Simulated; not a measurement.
# CdTe (F-43m): a volume series of phonon spectra, part 2 of 4

Which modes of CdTe drive its thermal expansion?

DFT LDA, scalar-relativistic, plane waves, PAW.

So far. Step 2 (Probe on a coarse mesh): The start is under -0.0087 GPa at this level and looks like an insulator or semiconductor on this mesh. Step 4 (Relaxing to small residual forces and stress): The residual pressure is 6.1e-5 GPa, small enough for phonons.

The database entry behind the starting cell differs from later determinations by our own check (an axis about 1.1 % short against later determinations), so it need not match the best structure at ambient conditions.

In doubt: the program warns that the response may not be converged on this k-mesh (steps 5, 7), which bears on the force constants and all frequencies.

## Step 5: Phonons, V/V0 1

The same q-mesh and k-mesh are kept at every volume, so that much of their error can cancel in the differences.

File input.yaml:

```yaml
crystal:
  lattice:
    - [0.0, 3.2043396951, 3.2043396951]
    - [3.2043396951, 0.0, 3.2043396951]
    - [3.2043396951, 3.2043396951, 0.0]
  atoms:
    - { symbol: Cd, position: [0.0, 0.0, 0.0] }
    - { symbol: Te, position: [0.25, 0.25, 0.25] }
kpoints:
  mp_grid: { grid: [8, 8, 8] }
hamiltonian:
  xc: lda
scf:
  occupations: { method: fixed }
output:
  eigenvalues: true
phonons:
  method: dfpt
  dielectric: true
  rigid_motions: translations
  qmesh: [4, 4, 4]
  temperatures: { t_max: 1000, t_step: 50 }
  qpath:
    path:
      - [[0.0, 0.0, 0.0], [-0.5, -0.5, 0.0], [-0.375, -0.375, 0.25]]
      - [[-0.375, 0.0, 0.375], [0.0, 0.0, 0.0], [0.0, 0.0, 0.5], [-0.5, -0.25, 0.25], [-0.5, -0.5, 0.0]]
    npoints: 10
```

Started as:

```console
dft run input.yaml --threads 4 --pin off --max-ram 8192MiB --backend cpu --events-out ev --progress --plain --runs-dir out
```

Numbers of over 12 decimals in the logs are rounded to 6 here.

The program printed:

```text
Warning: phonons: the dynamical matrix that this run interpolates holds no multipole term above the dipole-dipole one, and a site of this crystal is no centre of inversion, so its interpolated transverse optical and acoustic branches and sound speeds can stay off near Gamma, and the density of states and the thermodynamics with them. What a run solves at a wave vector of phonons.qpoints, Gamma apart, where the deck admits one, is free of this, and under fd what a larger phonons.supercell samples
[...]
Crystal: 2 atoms, lattice volume = 65.803 Å³
Basis set: ecut = 420 eV, 1243 PW (Γ), exchange–correlation on 64×64×64 points (8 copies of the dense FFT grid, shifted against one another)
Bands: 22, of which v1, the nominal top of the filled ones, is band 18 counted from 1 (17 counted from 0)
Symmetry: 24 space group operations
k-points: 95 of 512 (irreducible under 4 space group operations, time reversal used)
[...]
SCF iter   1: F=—  HF=-14945.818274 eV  |F-HF|=—  |Δ(HF+E_count)|=         —  Δρ=6.59e-3  dr2=2.14e-2  ethr=1.77e-3  ⟨swp⟩=4.8  Hψ=8071  notcnv=0  defer=172
[...]
SCF iter   8: F=-14945.810894 eV  HF=-14945.810894 eV  |F-HF|=3.46e-11  |Δ(HF+E_count)|=  8.71e-10  Δρ=3.24e-7  dr2=4.04e-11  ethr=1.00e-12  ⟨swp⟩=8.1  Hψ=14400  notcnv=0
SCF 1 converged in 8 iterations: F = -14945.810894 eV  dr2 = 4.04e-11
[...]
DFPT response loops at Γ: preconditioner auto → none (the input reference at scf.mixing.eps_inf says where Resta's filter doesn't serve); β = 0.50; Broyden in place of MSR1
── the response to a field inside a basis, on 10×10×10 k-points: an SCF that follows is theirs, and a resumed run solves both again ──
Bands: 19, of which v1, the nominal top of the filled ones, is band 18 counted from 1 (17 counted from 0)
k-points: 110
[...]
Eigensolver: Dense (110 Hₖ)
SCF iter   1: F=—  HF=-14945.810061 eV  |F-HF|=—  |Δ(HF+E_count)|=         —  Δρ=1.59e-4  dr2=5.47e-6  ethr=1.00e-1
[...]
SCF iter   3: F=-14945.810059 eV  HF=-14945.810059 eV  |F-HF|=1.19e-8  |Δ(HF+E_count)|=   4.86e-9  Δρ=2.11e-5  dr2=6.94e-8  ethr=2.07e-9
SCF 1 converged in 3 iterations: F = -14945.810059 eV  dr2 = 6.94e-8
[...]
WARN: field response: ε∞ stands inside a basis, on 10×10×10 points; the force constants stand on the 8×8×8 k-mesh, whose period is 9.55 times the interband length at k = (0.0000, 0.0000, 0.0000), direct gap 0.613 eV, under 14: take them and everything formed from them as unconverged, and compare with a denser kpoints.mp_grid
NSCF: frozen V_eff on 29 k-points
[...]
SCF converged after 8 iterations
Free energy (F): -14945.810894 eV
[...]
Internal energy: -14945.810894 eV  (E = F + TS)
E sigma→0 (E₀):  -14945.810894 eV
Fermi energy:    7.626338 eV
[...]
--- Band table (eV; the first three rows and the last of 95) ---
  k-point 0: bands = [... 14 lower, -0.4713, 7.6263, 7.6263, 7.6263, 8.2394, 12.1405, 12.1405, 12.1405]
  k-point 1: bands = [... 14 lower, -0.4725, 6.3086, 7.4768, 7.4768, 9.1769, 12.1065, 12.3634, 12.3634]
  k-point 2: bands = [... 14 lower, -0.4722, 4.7413, 7.1628, 7.1628, 9.4930, 12.7152, 12.7152, 12.8987]
  k-point 94: bands = [... 14 lower, 0.1311, 3.2051, 5.1416, 5.2504, 11.8961, 12.1852, 13.0938, 13.8085]
--- Phonons (Γ-DFPT): 2 representative perturbations + reference, on 95 of 512 k-points (Σ response iterations 6) ---
  k mesh reduced under 4 symmetry operations, with k and −k counted as one. Each operation leaves every solved perturbation unchanged. A smaller set is not considered because the run solves the response to a homogeneous field
  ASR residual: 3.220e-4 → 0.000e0 eV/Å²; symmetrization residual: 5.212e-5 eV/Å²
  ASR residual per site (eV/Å²): 6.28e-5 3.22e-4
  Γ frequencies (cm⁻¹): 0.00 0.00 0.00 148.04 148.04 148.04
  ε∞ (high-frequency dielectric tensor):
        9.280641    -0.000000    -0.000000
       -0.000000     9.280641     0.000000
       -0.000000     0.000000     9.280641
  ε⁰ (static dielectric tensor: ions relaxed, cell fixed):
       11.884646    -0.000000    -0.000000
       -0.000000    11.884646    -0.000000
       -0.000000    -0.000000    11.884646
  ε⁰ − ε∞ (ionic part):
        2.604005     0.000000     0.000000
        0.000000     2.604005    -0.000000
        0.000000    -0.000000     2.604005
  softest optical mode at Γ: 148.04 cm⁻¹; the repairs (sum rule, projections) moved no ω² at Γ by more than (1.20 cm⁻¹)²
  Born effective charges Z* (e; rows j = field, columns β = displacement):
    site 0:
         2.13560    0.00000    0.00000
         0.00000    2.13560   -0.00000
         0.00000   -0.00000    2.13560
    site 1:
        -2.13560   -0.00000   -0.00000
        -0.00000   -2.13560    0.00000
        -0.00000    0.00000   -2.13560
  Z* charge neutrality: 7.672e-4 e pre-enforcement
  solved inside a basis spanned on kpoints, on 10×10×10 k-points transformed towards the longest dipole: ε∞ is read to err by 2.5e-2, Z* by 2.1e-2 e (field_mesh: kpoints solves on kpoints); Z* is corrected for what the basis lacks
  optical modes at Γ without the LO–TO term, one row a degenerate level:
      ω (cm⁻¹)  modes    IR ((D/Å)²/amu)
        148.04      3             5.2819
  optical modes at Γ + LO–TO along q̂ = [1.0000, 0.0000, 0.0000]:
      ω (cm⁻¹)  modes    IR ((D/Å)²/amu)
        148.04      2             3.5213
        167.52      1             1.7606
  optical modes at Γ + LO–TO along q̂ = [0.0000, 1.0000, 0.0000]:
      ω (cm⁻¹)  modes    IR ((D/Å)²/amu)
        148.04      2             3.5213
        167.52      1             1.7606
  optical modes at Γ + LO–TO along q̂ = [0.0000, 0.0000, 1.0000]:
      ω (cm⁻¹)  modes    IR ((D/Å)²/amu)
        148.04      2             3.5213
        167.52      1             1.7606
--- Phonons (arbitrary-q DFPT): 8 irreducible q on the 4×4×4 mesh ---
  q = [0.0000, 0.0000, 0.0000] (star 1, of the zone-centre solve; hermiticity 2.16e-5, symmetrization 4.78e-13): -0.00 -0.00 0.00 148.04 148.04 148.04
  q = [0.0000, 0.0000, 0.2500] (star 8, 2 solved perturbations on 288 of 512 k-point pairs; hermiticity 3.24e-6, symmetrization 2.16e-11): 24.50 24.50 73.44 149.32 149.32 161.51
[...]
q = [0.0000, 0.2500, 0.2500] (star 6, 4 solved perturbations in 528 linear systems a pass and spin channel, the states on 164 of 512 k-point pairs; hermiticity 5.43e-6, symmetrization 1.49e-12): 33.61 33.61 76.70 150.51 150.51 161.04
[...]
sum rule: each row above includes the acoustic sum rule's correction from the zone centre's row sums; it moved no ω² by more than (0.83 cm⁻¹)²
  mesh force constants: q→R imaginary residual 1.99e-18; ASR residual 3.220e-4 → 0.000e0 eV/Å²; symmetrization residual 2.665e-15 eV/Å²
  interpolated dispersion: 63 rows × 6 modes
  density of states and harmonic sums: on the 20×20×20 q-mesh, interpolated from the force constants of a 4×4×4 supercell (with the dipole–dipole term)
  largest difference from the sums on the solved wave vectors: F 1.25e-2 eV, S 1.65e-5 and C_V 4.01e-6 eV/K
  zero-point energy: 0.038989 eV/cell   skipped modes (ω ≤ 0): 3   left out of the sums: 6.25e-5 of the cell's modes: C_V's classical limit lies that fraction below 3 k_B per atom; for a crystal, a wire or a layer, F and S can be off by more, and a phonons.interpolated_qmesh denser along its periods is the remedy for the sampling
```

Run time: 3.2 min. Hardware: 4 threads of Arm Neoverse V2, shared host; peak memory 1.7 GiB; 12 min of CPU time.

This step gave:

| Property | Result |
| --- | --- |
| Γ frequencies | 0, 0, 0, 148.0, 148.0, 148.0 cm⁻¹ (negative: imaginary) |
| lowest frequency on the path | 0 cm⁻¹ |
| zero-point energy | 0.03899 eV/cell |
| point group | -43m |
| highest frequency | 167.5 cm⁻¹ |
| Debye temperature from the second moment | 217 K |

LO-TO term included. Phonon branches along the path, in cm⁻¹:

| point | branch 1 | branch 2 | branch 3 | branch 4 | branch 5 | branch 6 |
| --- | --- | --- | --- | --- | --- | --- |
| Γ | 0 | 0 | 0 | 148 | 148 | 168 |
| halfway | 34 | 34 | 77 | 150 | 150 | 161 |
| X | 35 | 35 | 132 | 133 | 154 | 154 |
| halfway | 36 | 41 | 129 | 132 | 154 | 157 |
| U | 37 | 48 | 120 | 132 | 153 | 160 |
| jump to K | 37 | 48 | 120 | 132 | 153 | 160 |
| halfway | 28 | 44 | 78 | 150 | 151 | 159 |
| Γ | 0 | 0 | 0 | 148 | 148 | 168 |
| halfway | 24 | 24 | 73 | 149 | 149 | 162 |
| L | 29 | 29 | 110 | 149 | 151 | 151 |
| halfway | 37 | 47 | 108 | 140 | 152 | 159 |
| W | 45 | 51 | 122 | 125 | 155 | 160 |
| halfway | 40 | 43 | 128 | 129 | 155 | 158 |
| X | 35 | 35 | 132 | 133 | 154 | 154 |

The phonon branches as a text plot (rows in cm⁻¹):

```
    164 |*******           ****  ************
    157 |       ***********    **            **    **************
    150 |***********     *******************************
    143 |           *        **                    ****
    136 |            *     **                          **
    129 |            ******                              *  *****
    122 |           *    **                              ****
    115 |         **       *                            *
    108 |                   *                   ********
    101 |        *           **                *
     94 |                                     *
     87 |       *              *             *
     80 |                       *
     73 |      *                            *
     66 |    **                  *
     59 |                                  *
     52 |                  ****   **                    ****
     45 |   *           ***    **         *          *********
     38 |       *************    *  *               * **     ****
     31 |  * ***             ***  **     *    ********
     24 |   *                   **          **
     17 | **                      ****  * **
     10 | *                         **   *
      3 |*                           ****
         Γ           X  U|K            Γ         L        W     X
```

Tetrahedra on 20 20 20, mean over bins of 2 cm⁻¹. Phonon density of states against wavenumber; read off at these points:

| wavenumber (cm⁻¹) | phonon density of states (1/cm⁻¹/cell) |
| --- | --- |
| 1.0 | 2.0e-5 |
| 7.0 | 7.7e-4 |
| 13.0 | 0.00307 |
| 19.0 | 0.0074 |
| 23.0 | 0.0124 |
| 29.0 | 0.0459 |
| 35.0 | 0.0944 |
| 37.0 | 0.148 |
| 41.0 | 0.0808 |
| 47.0 | 0.0785 |
| 49.0 | 0.104 |
| 53.0 | 0.00218 |
| 59.0 | 0.00288 |
| 63.0 | 0.00358 |
| 69.0 | 0.00474 |
| 75.0 | 0.00619 |
| 81.0 | 0.0082 |
| 87.0 | 0.0108 |
| 93.0 | 0.0144 |
| 99.0 | 0.0199 |
| 105.0 | 0.0336 |
| 107.0 | 0.0499 |
| 109.0 | 0.0317 |
| 115.0 | 0.0195 |
| 121.0 | 0.0119 |
| 127.0 | 0.00565 |
| 133.0 | 0.0253 |
| 139.0 | 0.0357 |
| 145.0 | 0.0440 |
| 149.0 | 0.162 |
| 151.0 | 0.292 |
| 155.0 | 0.102 |
| 159.0 | 0.185 |
| 161.0 | 0.104 |
| 167.0 | 0.00423 |

Harmonic. Thermo, by row:

| T (K) | F_vib (meV/atom) | S (J/mol-atom/K) | C_V (J/mol-atom/K) |
| --- | --- | --- | --- |
| 0 | 19.49 | 0 | 0 |
| 50 | 17.39 | 10.16 | 12.86 |
| 100 | 8.99 | 21.77 | 20.13 |
| 150 | -4.65 | 30.47 | 22.56 |
| 200 | -22.23 | 37.11 | 23.55 |
| 250 | -42.89 | 42.42 | 24.03 |
| 300 | -66.05 | 46.83 | 24.3 |
| 350 | -91.32 | 50.59 | 24.47 |
| 400 | -118.4 | 53.87 | 24.58 |
| 450 | -147.1 | 56.77 | 24.65 |
| 500 | -177.2 | 59.37 | 24.71 |
| 550 | -208.6 | 61.73 | 24.75 |
| 600 | -241.1 | 63.88 | 24.78 |
| 650 | -274.8 | 65.86 | 24.8 |
| 700 | -309.4 | 67.7 | 24.82 |
| 750 | -344.9 | 69.42 | 24.84 |
| 800 | -381.3 | 71.02 | 24.85 |
| 850 | -418.5 | 72.53 | 24.86 |
| 900 | -456.4 | 73.95 | 24.87 |
| 950 | -495.1 | 75.29 | 24.88 |
| 1000 | -534.5 | 76.57 | 24.88 |

The modes has structure finer than the step of the table below, so its rows give means over 10 cm⁻¹, whole bins alone (the curve runs from -10 to 182 cm⁻¹). Peaks (cm⁻¹: height): Cd 37.1: 0.0646, 107.2: 0.0219, 150.6: 0.0966; Te 37.1: 0.0490, 151.8: 0.114.

Phonopy on the run's constants, 15x15x15 mesh, Gaussian sigma 2.0 cm⁻¹. Table of modes by wavenumber; means over each step; values in 1/cm⁻¹/cell:

| wavenumber (cm⁻¹) | Cd | Te |
| --- | --- | --- |
| 0 | 6.8e-5 | 7.8e-5 |
| 10 | 9.0e-4 | 9.9e-4 |
| 20 | 0.00480 | 0.00491 |
| 30 | 0.0290 | 0.0252 |
| 40 | 0.0527 | 0.0386 |
| 50 | 0.0280 | 0.0184 |
| 60 | 0.00161 | 0.00168 |
| 70 | 0.00246 | 0.00252 |
| 80 | 0.00407 | 0.00397 |
| 90 | 0.00655 | 0.00599 |
| 100 | 0.0124 | 0.0103 |
| 110 | 0.0168 | 0.0130 |
| 120 | 0.00758 | 0.00542 |
| 130 | 0.00647 | 0.00872 |
| 140 | 0.0169 | 0.0202 |
| 150 | 0.0678 | 0.0796 |
| 160 | 0.0404 | 0.0590 |
| 170 | 0.00153 | 0.00152 |

Born charge (rows field, columns displacement) (e), principal values of the symmetric part by kind of site:

| atom | atoms with these values | low | middle | high | mean |
| --- | --- | --- | --- | --- | --- |
| Cd1 | 1 | 2.14 | 2.14 | 2.14 | 2.14 |
| Te2 | 1 | -2.14 | -2.14 | -2.14 | -2.14 |

In full for Te2:

```
-2.14  0.00  0.00
 0.00 -2.14  0.00
 0.00  0.00 -2.14
```

ε∞:

```
9.28 0.00 0.00
0.00 9.28 0.00
0.00 0.00 9.28
```

No LO-TO term. Modes at Γ, with each element's share of the kinetic energy:

| mode | frequency (cm⁻¹) | symmetry | Cd % | Te % |
| --- | --- | --- | --- | --- |
| 1 | 0.0 | T2 | 47 | 53 |
| 2 | 0.0 | T2 | 47 | 53 |
| 3 | 0.0 | T2 | 47 | 53 |
| 4 | 148.0 | T2 | 53 | 47 |
| 5 | 148.0 | T2 | 53 | 47 |
| 6 | 148.0 | T2 | 53 | 47 |

Displacements in mode 5 (148.0 cm⁻¹), the largest set to 1:
```
Cd1 -0.01 -0.31  1.00
Te2  0.01  0.27 -0.88
```

No mode is imaginary beyond numerical noise at the solved wavevectors.

## Step 6: A cell at another volume, V/V0 1.015

Symmetry fixes every atom, so a single point at the scaled cell gives the energy and pressure of this member.

The cell differs from the one that the last finished run ended in (a 4.532 → 4.554 Å, b 4.532 → 4.554 Å, c 4.532 → 4.554 Å).

input.yaml, the sections that differ from step 5:

```yaml
crystal:
  lattice:
    - [0.0, 3.220281946, 3.220281946]
    - [3.220281946, 0.0, 3.220281946]
    - [3.220281946, 3.220281946, 0.0]
  atoms:
    - { symbol: Cd, position: [0.0, 0.0, 0.0] }
    - { symbol: Te, position: [0.25, 0.25, 0.25] }
output:
  forces: true
  stress: true
  eigenvalues: true
# kpoints, hamiltonian, scf: as in step 5
# phonons: removed
```

The program printed:

```text
[...]
Crystal: 2 atoms, lattice volume = 66.790 Å³
Basis set: ecut = 420 eV, 1291 PW (Γ)
Bands: 22, of which v1, the nominal top of the filled ones, is band 18 counted from 1 (17 counted from 0)
Symmetry: 24 space group operations
[...]
k-points: 29 of 512 (time reversal used)
[...]
SCF iter   1: F=—  HF=-14945.816386 eV  |F-HF|=—  |Δ(HF+E_count)|=         —  Δρ=6.58e-3  dr2=2.20e-2  ethr=1.77e-3  ⟨swp⟩=4.8  Hψ=2466  notcnv=0  defer=52
[...]
SCF iter   6: F=-14945.808817 eV  HF=-14945.808817 eV  |F-HF|=2.85e-8  |Δ(HF+E_count)|=   9.92e-8  Δρ=8.45e-6  dr2=3.17e-8  ethr=2.78e-10  ⟨swp⟩=8.0  Hψ=3320  notcnv=0
SCF 1 converged in 6 iterations: F = -14945.808817 eV  dr2 = 3.17e-8
[...]
SCF converged after 6 iterations
Free energy (F): -14945.808817 eV
[...]
Internal energy: -14945.808817 eV  (E = F + TS)
E sigma→0 (E₀):  -14945.808817 eV
Fermi energy:    7.408799 eV
[...]
--- Stress (GPa, compression-positive) ---
       -0.663843       0.000000      -0.000000
        0.000000      -0.663843       0.000000
       -0.000000       0.000000      -0.663843
  P = ⅓ Tr σ = -0.6638 GPa (-6.638 kbar)
--- Band table (eV; the first three rows and the last of 29) ---
  k-point 0: bands = [... 14 lower, -0.6440, 7.4088, 7.4088, 7.4088, 7.9769, 11.9332, 11.9332, 11.9332]
  k-point 1: bands = [... 14 lower, -0.6451, 6.1003, 7.2639, 7.2639, 8.9211, 11.8899, 12.1514, 12.1514]
  k-point 2: bands = [... 14 lower, -0.6447, 4.5635, 6.9588, 6.9588, 9.2515, 12.4982, 12.4982, 12.6521]
  k-point 28: bands = [... 14 lower, -0.0645, 3.0610, 4.9851, 5.0986, 11.6264, 11.9708, 12.8576, 13.5978]
```

Wall time 1.1 s (4 threads); peak memory 0.36 GiB.

Numbers from this step:

```yaml
pressure: -0.6638 GPa
gap_on_the_k_mesh: 0.5681 eV
volume_per_atom: 33.40 Å³
```

At this level the gap is 0.57 eV on the k-mesh of the self-consistent run, which can miss the band edges.

## Step 7: Lattice dynamics at this volume, V/V0 1.015

The same q-mesh and k-mesh are kept at every volume, so that much of their error can cancel in the differences.

input.yaml, the sections that differ from step 6:

```yaml
output:
  eigenvalues: true
phonons:
  method: dfpt
  dielectric: true
  rigid_motions: translations
  qmesh: [4, 4, 4]
  temperatures: { t_max: 1000, t_step: 50 }
  qpath:
    path:
      - [[0.0, 0.0, 0.0], [-0.5, -0.5, 0.0], [-0.375, -0.375, 0.25]]
      - [[-0.375, 0.0, 0.375], [0.0, 0.0, 0.0], [0.0, 0.0, 0.5], [-0.5, -0.25, 0.25], [-0.5, -0.5, 0.0]]
    npoints: 10
# crystal, kpoints, hamiltonian, scf: as in step 6
```

The program printed:

```text
[...]
Crystal: 2 atoms, lattice volume = 66.790 Å³
Basis set: ecut = 420 eV, 1291 PW (Γ), exchange–correlation on 64×64×64 points (8 copies of the dense FFT grid, shifted against one another)
Bands: 22, of which v1, the nominal top of the filled ones, is band 18 counted from 1 (17 counted from 0)
Symmetry: 24 space group operations
[...]
optical modes at Γ + LO–TO along q̂ = [0.0000, 1.0000, 0.0000]:
      ω (cm⁻¹)  modes    IR ((D/Å)²/amu)
        144.14      2             3.6170
        164.11      1             1.8085
  optical modes at Γ + LO–TO along q̂ = [0.0000, 0.0000, 1.0000]:
      ω (cm⁻¹)  modes    IR ((D/Å)²/amu)
        144.14      2             3.6170
        164.11      1             1.8085
--- Phonons (arbitrary-q DFPT): 8 irreducible q on the 4×4×4 mesh ---
[...]
interpolated dispersion: 63 rows × 6 modes
[...]
[key lines of the parts left out:]
SCF converged after 8 iterations
Free energy (F): -14945.808817 eV
Fermi energy:    7.408786 eV
```

Run time: 3.2 min. Hardware: 4 threads; peak memory 1.8 GiB.

No mode is imaginary beyond numerical noise at the solved wavevectors. The highest zone-centre mode (no LO–TO term) moved by -2.6 % for a volume change of +1.5 %.

## Step 8: A cell at another volume, V/V0 0.985

Symmetry fixes every atom, so a single point at the scaled cell gives the energy and pressure of this member.

The cell differs from the one that the last finished run ended in (a 4.554 → 4.509 Å, b 4.554 → 4.509 Å, c 4.554 → 4.509 Å).

input.yaml, the sections that differ from step 7:

```yaml
crystal:
  lattice:
    - [0.0, 3.1882372138, 3.1882372138]
    - [3.1882372138, 0.0, 3.1882372138]
    - [3.1882372138, 3.1882372138, 0.0]
  atoms:
    - { symbol: Cd, position: [0.0, 0.0, 0.0] }
    - { symbol: Te, position: [0.25, 0.25, 0.25] }
output:
  forces: true
  stress: true
  eigenvalues: true
  write_density: true
  write_potential: true
  elf: true
  volumetric_format: npy
# kpoints, hamiltonian, scf: as in step 7
# phonons: removed
```

The program printed:

```text
[...]
Crystal: 2 atoms, lattice volume = 64.816 Å³
Basis set: ecut = 420 eV, 1243 PW (Γ)
Bands: 22, of which v1, the nominal top of the filled ones, is band 18 counted from 1 (17 counted from 0)
Symmetry: 24 space group operations
[...]
k-points: 29 of 512 (time reversal used)
[...]
--- Band table (eV; the first three rows and the last of 29) ---
  k-point 0: bands = [... 14 lower, -0.2940, 7.8511, 7.8511, 7.8511, 8.5103, 12.3540, 12.3540, 12.3540]
  k-point 1: bands = [... 14 lower, -0.2952, 6.5236, 7.6967, 7.6967, 9.4407, 12.3300, 12.5818, 12.5818]
  k-point 2: bands = [... 14 lower, -0.2949, 4.9251, 7.3735, 7.3735, 9.7416, 12.9387, 12.9387, 13.1530]
  k-point 28: bands = [... 14 lower, 0.3324, 3.3538, 5.3032, 5.4068, 12.1734, 12.4063, 13.3368, 14.0257]
[key lines of the parts left out:]
SCF converged after 6 iterations
Free energy (F): -14945.808688 eV
Fermi energy:    7.851148 eV
P = ⅓ Tr σ = 0.7240 GPa (7.240 kbar)
```

The job ended after 1.4 s (4 threads; peak memory 0.37 GiB).

The run ends at a pressure of 0.72 GPa.

(Part 2 of 4 ends here.)

[Logs are printed without paths, hosts, clocks, repeated set-up lines and the standing remarks that a program may print on its own settings, such as how far it seeks lower states.]

[Hosts, paths, dates, database ids (printed as entryN), source tags and the programs' standing remarks are cut or masked in the printed files.]

[A step with changed settings may run another functional than the one named; its input shows which.]

[Of the runs on displaced cells, only some may be shown.]
